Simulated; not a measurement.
## How settings change the result for random fluorite-type alloy of CaF2 and CdF2 (96 atoms)

One fixed geometry of random fluorite-type alloy of CaF2 and CdF2 (96 atoms) is solved on a ladder of settings. A setting counts as converged where the r.m.s. difference of forces stays under 1 % of the r.m.s. force.

Calculated with an electronic-structure code; Kohn-Sham DFT, PBE, PAW (set soft_2), plane waves.

Report form: the programs' logs are mostly left out.

### 1. The structure

The cell holds 96 atoms: 24 Cd, 64 F and 8 Ca. Cell: a = 10.816 Å, b = 10.816 Å, c = 10.816 Å, α = 90.0°, β = 90.0°, γ = 90.0°. It derives from CaF2 (fluorite-type) and CdF2, repeated 2×2×2. Fluorite-type CaF2, 2 x 2 x 2 conventional cells, 24 of 32 Ca sites given to Cd at random (x = 0.750), lattice by Vegard's rule (a = 5.408 Å); every coordinate displaced by a Gaussian of 0.09 Å.

Limits known from the start: The host structure and its lattice constant were typed by rule, without a check against the phase diagram. The Brillouin zone is sampled at Γ only, in a cell whose shortest periodic width is 11 Å.

### 2. Plane-wave single point

The first run fixes the reference, at a cutoff of 420 eV.

input.yaml reads:

```yaml
crystal:
  lattice:
    - [10.8164, 0.0, 0.0]
    - [0.0, 10.8164, 0.0]
    - [0.0, 0.0, 10.8164]
  atoms:
    - { symbol: Cd, position: [0.99781, 0.99575, 0.99431] }
    - { symbol: F, position: [0.12146, 0.12203, 0.12146] }
    - { symbol: F, position: [0.36886, 0.37628, 0.37203] }
    - { symbol: Cd, position: [0.991, 0.24028, 0.2387] }
    - { symbol: F, position: [0.14029, 0.37776, 0.38032] }
    - { symbol: F, position: [0.36467, 0.1243, 0.14684] }
    - { symbol: Ca, position: [0.25046, 0.00272, 0.24391] }
    - { symbol: F, position: [0.39051, 0.12813, 0.36239] }
    - { symbol: F, position: [0.12029, 0.38626, 0.12994] }
    - { symbol: Ca, position: [0.25603, 0.24724, 0.98734] }
    - { symbol: F, position: [0.36763, 0.3602, 0.12773] }
    - { symbol: F, position: [0.11476, 0.11483, 0.37955] }
    - { symbol: Cd, position: [0.00581, 0.01062, 0.50084] }
    - { symbol: F, position: [0.1319, 0.12792, 0.6275] }
    - { symbol: F, position: [0.36176, 0.36514, 0.88163] }
    - { symbol: Cd, position: [0.00693, 0.24076, 0.76368] }
    - { symbol: F, position: [0.11569, 0.36644, 0.87479] }
    - { symbol: F, position: [0.37134, 0.11469, 0.62486] }
    - { symbol: Ca, position: [0.24949, 0.01211, 0.75579] }
    - { symbol: F, position: [0.37979, 0.11983, 0.87975] }
    - { symbol: F, position: [0.13233, 0.37534, 0.62427] }
    - { symbol: Cd, position: [0.24364, 0.25468, 0.50406] }
    - { symbol: F, position: [0.36786, 0.37836, 0.62572] }
    - { symbol: F, position: [0.12787, 0.11566, 0.8875] }
    - { symbol: Cd, position: [0.99983, 0.50108, 0.99977] }
    - { symbol: F, position: [0.13432, 0.62657, 0.12432] }
    - { symbol: F, position: [0.36595, 0.87569, 0.38028] }
    - { symbol: Ca, position: [0.00977, 0.74145, 0.26116] }
    - { symbol: F, position: [0.12275, 0.87317, 0.35758] }
    - { symbol: F, position: [0.36541, 0.61158, 0.12313] }
    - { symbol: Cd, position: [0.24466, 0.50504, 0.24591] }
    - { symbol: F, position: [0.36748, 0.62881, 0.37721] }
    - { symbol: F, position: [0.12422, 0.8894, 0.11371] }
    - { symbol: Cd, position: [0.25775, 0.75701, 0.99985] }
    - { symbol: F, position: [0.36841, 0.86651, 0.11465] }
    - { symbol: F, position: [0.11481, 0.64805, 0.36892] }
    - { symbol: Cd, position: [0.00285, 0.49249, 0.49121] }
    - { symbol: F, position: [0.13212, 0.62356, 0.61962] }
    - { symbol: F, position: [0.37563, 0.85945, 0.88019] }
    - { symbol: Cd, position: [0.99786, 0.74318, 0.75961] }
    - { symbol: F, position: [0.13084, 0.87738, 0.86085] }
    - { symbol: F, position: [0.38587, 0.63726, 0.61777] }
    - { symbol: Cd, position: [0.24977, 0.50075, 0.74192] }
    - { symbol: F, position: [0.37553, 0.63617, 0.87016] }
    - { symbol: F, position: [0.13798, 0.88342, 0.62395] }
    - { symbol: Cd, position: [0.25379, 0.75576, 0.49458] }
    - { symbol: F, position: [0.37228, 0.88189, 0.63628] }
    - { symbol: F, position: [0.11463, 0.61298, 0.87494] }
    - { symbol: Cd, position: [0.49669, 0.00662, 0.99868] }
    - { symbol: F, position: [0.62034, 0.12589, 0.1276] }
    - { symbol: F, position: [0.87139, 0.39799, 0.36865] }
    - { symbol: Cd, position: [0.49964, 0.24054, 0.25281] }
    - { symbol: F, position: [0.62086, 0.36881, 0.37544] }
    - { symbol: F, position: [0.87636, 0.12554, 0.13099] }
    - { symbol: Cd, position: [0.74385, 0.99807, 0.24207] }
    - { symbol: F, position: [0.86017, 0.12213, 0.37716] }
    - { symbol: F, position: [0.63183, 0.37303, 0.12573] }
    - { symbol: Cd, position: [0.74971, 0.23647, 0.99845] }
    - { symbol: F, position: [0.87485, 0.36171, 0.11662] }
    - { symbol: F, position: [0.6123, 0.12312, 0.36809] }
    - { symbol: Cd, position: [0.49615, 0.9981, 0.50352] }
    - { symbol: F, position: [0.61595, 0.10329, 0.63744] }
    - { symbol: F, position: [0.87812, 0.3611, 0.89021] }
    - { symbol: Cd, position: [0.50778, 0.2395, 0.73407] }
    - { symbol: F, position: [0.63766, 0.36716, 0.87618] }
    - { symbol: F, position: [0.87736, 0.12511, 0.62401] }
    - { symbol: Cd, position: [0.747, 0.99729, 0.74833] }
    - { symbol: F, position: [0.87415, 0.13205, 0.87107] }
    - { symbol: F, position: [0.61036, 0.36488, 0.63059] }
    - { symbol: Ca, position: [0.74846, 0.26029, 0.4844] }
    - { symbol: F, position: [0.88721, 0.35919, 0.62495] }
    - { symbol: F, position: [0.62557, 0.12223, 0.86552] }
    - { symbol: Cd, position: [0.50325, 0.5006, 0.99201] }
    - { symbol: F, position: [0.62597, 0.60867, 0.14395] }
    - { symbol: F, position: [0.86585, 0.86129, 0.37675] }
    - { symbol: Ca, position: [0.50158, 0.74964, 0.24234] }
    - { symbol: F, position: [0.64171, 0.88366, 0.38461] }
    - { symbol: F, position: [0.86687, 0.62231, 0.13269] }
    [... 12 atom lines left out ...]
    - { symbol: Ca, position: [0.7595, 0.50502, 0.75306] }
    - { symbol: F, position: [0.8693, 0.62684, 0.88036] }
    - { symbol: F, position: [0.62566, 0.88564, 0.61242] }
    - { symbol: Cd, position: [0.75458, 0.7508, 0.49057] }
    - { symbol: F, position: [0.87035, 0.87527, 0.62238] }
    - { symbol: F, position: [0.62963, 0.61922, 0.87473] }
kpoints:
  mp_grid: { grid: [1, 1, 1] }
hamiltonian:
  xc: pbe
scf:
  occupations: { method: fermi_dirac, width: 0.05 }
output:
  forces: true
  stress: true
  populations: true
  dos:
    method: { smearing: { sigma: 0.15 } }
    de: 0.1
    projected: { site_lists: { Ca: [Ca], Cd: [Cd], F: [F] } }
  eigenvalues: true
  write_density: true
  write_potential: true
  volumetric_format: npy
  elf: true
```

On the command line:

```
> dft run input.yaml --threads 4 --pin off --max-ram 8192MiB --backend cpu --events-out ev --progress --plain --runs-dir out
```

Wall time 36 s (4 threads of Arm Neoverse V2, shared host); peak memory 2.1 GiB.

Read from the output:

```yaml
free_energy: -264441.1570 eV
free_energy_per_atom: -2754.5954 eV/atom
scf_cycles: 9
pressure: 7.813 GPa
r_m_s_force_component: 0.8569 eV/Å
longest_force: 4.401 eV/Å
fermi_energy: 7.9 eV
spacing_of_highest_filled_and_lowest_empty_level: 2.733 eV
spilling_of_the_projection: 0.004944
```

The r.m.s. force component of 0.86 eV/Å and the pressure of 7.8 GPa set the scale for the differences below.

### 3. Cutoff 600 eV

A higher cutoff tests whether the basis of the reference is converged. It goes from 420 to 600 eV.

input.yaml, the sections that differ from step 2:

```yaml
output:
  forces: true
  stress: true
  populations: true
  dos:
    method: { smearing: { sigma: 0.1 } }
    de: 0.1
    projected: { site_lists: { Ca: [Ca], Cd: [Cd], F: [F] } }
  eigenvalues: true
basis:
  ecutwfc: "600 eV"
# crystal, kpoints, hamiltonian, scf: as in step 2
```

Run time: 52 s. Hardware: 4 threads; peak memory 3.4 GiB.

Forces differ from the reference by 0.60 meV/Å r.m.s., 0.070 % of their size, well within a tolerance of 1 %; the energy by -4.2 meV/atom. It took 52 s and 9 cycles; the reference's time can't be set against it, since the two runs asked for unlike analyses.

### 4. R2SCAN+rVV10 (500 eV)

The model changes to r2SCAN+rVV10: the semilocal functional is swapped along with the treatment of dispersion, so the differences belong to both. Besides, the cutoff goes from 420 to 500 eV.

This step: Kohn-Sham DFT, r2SCAN+rVV10, PAW (set soft_2), plane waves.

input.yaml, as its differences from that of step 3:

```diff
@@ -10,3 +10,4 @@
 hamiltonian:
-  xc: pbe
+  xc: r2scan
+  dispersion: rvv10
 scf:
@@ -22,3 +23 @@
   eigenvalues: true
-basis:
-  ecutwfc: "600 eV"
```

The job ended after 2.2 min (4 threads; peak memory 5 GiB).

Keys that differ from the reference: hamiltonian.dispersion = "rvv10" and hamiltonian.xc = "r2scan".

Forces differ from the reference by 44 meV/Å r.m.s., 5.2 % of their size; the pressure by -6.1 GPa and the gap by +0.54 eV. It took 2.2 min and 9 cycles; the reference's time can't be set against it, since the two runs asked for unlike analyses.

### 5. Functional RPBE

This functional strengthens the gradient correction of exchange, which tends to weaken binding against PBE.

This step: Kohn-Sham DFT, RPBE, PAW (set soft_2), plane waves.

input.yaml, as its differences from that of step 4:

```diff
@@ -10,4 +10,3 @@
 hamiltonian:
-  xc: r2scan
-  dispersion: rvv10
+  xc: rpbe
 scf:
```

It took 34 s on 4 threads; peak memory 2.1 GiB; 2.2 min of CPU time.

Forces differ from the reference by 33 meV/Å r.m.s., 3.8 % of their size; the pressure by +4.6 GPa and the gap by +0.18 eV.

### 6. Accuracy high

The program's preset is set to high. The cutoff stays at 420 eV, so this doesn't test the plane-wave basis.

This step: Kohn-Sham DFT, PBE, PAW (set soft_2), plane waves.

input.yaml, as its differences from that of step 5:

```diff
@@ -10,3 +10,3 @@
 hamiltonian:
-  xc: rpbe
+  xc: pbe
 scf:
@@ -18,3 +18,3 @@
   dos:
-    method: { smearing: { sigma: 0.1 } }
+    method: { smearing: { sigma: 0.08 } }
     de: 0.1
@@ -22 +22,2 @@
   eigenvalues: true
+accuracy: high
```

Run time: 37 s. Hardware: 4 threads; peak memory 2.3 GiB.

Forces differ from the reference by 0.008 meV/Å r.m.s., 0.001 % of their size, well within a tolerance of 1 %.

### 7. Spin polarised

Spin is switched on, but no starting moments are typed.

input.yaml, the sections that differ from step 6:

```yaml
output:
  forces: true
  stress: true
  populations: intrinsic
  dos:
    method: { smearing: { sigma: 0.15 } }
    de: 0.1
    projected: { site_lists: { Ca: [Ca], Cd: [Cd], F: [F] } }
  eigenvalues: true
magnetization:
  spin_polarized: true
# crystal, kpoints, hamiltonian, scf: as in step 6
# accuracy: removed
```

It took 56 s on 4 threads; peak memory 3.4 GiB; 3.6 min of CPU time.

The program notes that spin was on with no starting moments.

Forces differ from the reference by 0.011 meV/Å r.m.s., 0.0012 % of their size. It took 56 s and 15 cycles; the reference's time can't be set against it, since the two runs asked for unlike analyses. The run ended on the unpolarised solution; from a start without moments that doesn't show that none is preferred.

Numbers from this run:

- free energy: -264441.1570 eV
- free energy per atom: -2754.5954 eV/atom
- SCF cycles: 15
- pressure: 7.813 GPa
- r.m.s. force component: 0.8569 eV/Å
- longest force: 4.401 eV/Å
- Fermi energy: 7.899 eV
- gap (highest filled to lowest empty level): 2.733 eV

Length of the force by element:

| element | coordination | atoms | mean length of the force (eV/Å) | spread | least | most |
| --- | --- | --- | --- | --- | --- | --- |
| Ca | all | 8 | 1.95 | 1.05 | 0.895 | 4.40 |
| Cd | all | 24 | 1.39 | 0.561 | 0.305 | 2.47 |
| F | all | 64 | 1.16 | 0.707 | 0.213 | 4.03 |

Intrinsic-atomic-orbital charges by element:

| element | coordination | atoms | mean charge (e) | spread | least | most |
| --- | --- | --- | --- | --- | --- | --- |
| Ca | all | 8 | 1.73 | 0.002 | 1.73 | 1.74 |
| Cd | all | 24 | 1.55 | 0.006 | 1.53 | 1.56 |
| F | all | 64 | -0.797 | 0.0192 | -0.839 | -0.766 |

Charge against the make-up of the first shell:

| Cd neighbours of F | atoms | mean charge (e) |
| --- | --- | --- |
| 1 | 1 | -0.828 |
| 2 | 13 | -0.821 |
| 3 | 35 | -0.798 |
| 4 | 15 | -0.771 |

Density of states as counts of states in windows of 1 eV (from the Fermi level), total and the larger projections:

| from (eV) | to (eV) | total up | total down | F p | Cd d | Cd s |
| --- | --- | --- | --- | --- | --- | --- |
| -10 | -9 | 0.0 | 0.0 | 0.0 | 0.0 | 0.0 |
| -9 | -8 | 1.4 | 1.4 | 0.7 | 2.2 | 0.0 |
| -8 | -7 | 52.7 | 52.7 | 21.0 | 83.5 | 0.5 |
| -7 | -6 | 62.4 | 62.4 | 14.8 | 108.6 | 0.7 |
| -6 | -5 | 24.9 | 24.9 | 31.4 | 12.9 | 4.5 |
| -5 | -4 | 45.5 | 45.5 | 77.9 | 8.5 | 2.1 |
| -4 | -3 | 58.2 | 58.2 | 103.4 | 9.8 | 0.5 |
| -3 | -2 | 56.2 | 56.2 | 100.2 | 10.9 | 0.1 |
| -2 | -1 | 10.7 | 10.7 | 18.8 | 2.5 | 0.0 |
| -1 | 1 | 0.0 | 0.0 | 0.0 | 0.0 | 0.0 |
| 1 | 2 | 1.0 | 1.0 | 0.1 | 0.0 | 1.3 |
| 2 | 3 | 1.0 | 1.0 | 0.3 | 0.0 | 1.4 |
| 3 | 4 | 4.9 | 4.9 | 1.7 | 0.0 | 6.7 |
| 4 | 5 | 9.0 | 9.0 | 3.3 | 0.0 | 12.7 |

Between -26 and -10 eV lie 176 more states.

The stored curve holds about 800 of the 1008 electrons; the rest, give or take the few that broadening carries across the Fermi level, lie in deeper levels below its range.

The levels nearest the highest filled one (over half full), pooled over k-points and spins:

| level less the highest filled one (eV) | occupation |
| --- | --- |
| -0.349 | 1 |
| -0.349 | 1 |
| -0.232 | 1 |
| -0.232 | 1 |
| 0 | 1 |
| 0 | 1 |
| 2.73 | 0 |
| 2.73 | 0 |
| 4.24 | 0 |
| 4.24 | 0 |
| 4.40 | 0 |
| 4.40 | 0 |

### 8. Cutoff 350 eV

A lower cutoff means fewer plane waves; the question is what that does to the forces. It goes from 420 to 350 eV.

input.yaml, as its differences from that of step 7:

```diff
@@ -16,3 +16,3 @@
   stress: true
-  populations: intrinsic
+  populations: true
   dos:
@@ -22,3 +22,3 @@
   eigenvalues: true
-magnetization:
-  spin_polarized: true
+basis:
+  ecutwfc: "350 eV"
```

Elapsed: 27 s, on 4 threads; peak memory 1.8 GiB; 1.7 min of CPU time.

The program notes that the cutoff lies under the one recommended for these potentials.

Forces differ from the reference by 7.3 meV/Å r.m.s., 0.85 % of their size, within a tolerance of 1 %; the energy by +74 meV/atom and the pressure by -0.037 GPa.

### 9. What each setting buys

Differences are against the plane-wave reference (Kohn-Sham DFT, PBE, PAW (set soft_2), plane waves), whose r.m.s. force component is 0.857 eV/Å. Energies are set beside the reference only for runs with its functional, potentials and electron count. The program adds a Pulay correction for the finite basis to its stress, so pressure follows the cutoff otherwise than in a code without one. Times are for 4 threads of Arm Neoverse V2, shared host. The reference's time includes ELF and grids, which some other runs skip.

| run | Δ force, r.m.s. (meV/Å) | share of r.m.s. force (%) | Δ energy (meV/atom) | Δ pressure (GPa) | Δ gap (eV) | cycles | time | host memory (GiB) |
| --- | --- | --- | --- | --- | --- | --- | --- | --- |
| reference | - | - | - | - | - | 9 | 36 s | 2.1 |
| cutoff 600 eV | 0.602 | 0.0702 | -4.23 | -0.0056 | 7.0e-4 | 9 | 52 s | 3.4 |
| r2SCAN+rVV10 (500 eV) | 44.4 | 5.19 | - | -6.11 | 0.544 | 9 | 2.2 min | 5.0 |
| functional RPBE | 32.8 | 3.83 | - | 4.62 | 0.183 | 10 | 34 s | 2.1 |
| accuracy high | 0.008 | 0.001 | 0 | 0 | 0 | 11 | 37 s | 2.3 |
| spin polarised § | 0.011 | 0.0012 | 0 | 0 | 0 | 15 | 56 s | 3.4 |
| cutoff 350 eV | 7.31 | 0.853 | 74.2 | -0.037 | 0 | 9 | 27 s | 1.8 |

§ No starting moments were typed, so this run doesn't test for magnetism.

(Part 1 of 2 ends here.)

[Logs are printed without paths, hosts, clocks, repeated set-up lines and the standing remarks that a program may print on its own settings, such as how far it seeks lower states.]

[Hosts, paths, dates, database ids (printed as entryN), source tags and the programs' standing remarks are cut or masked in the printed files.]
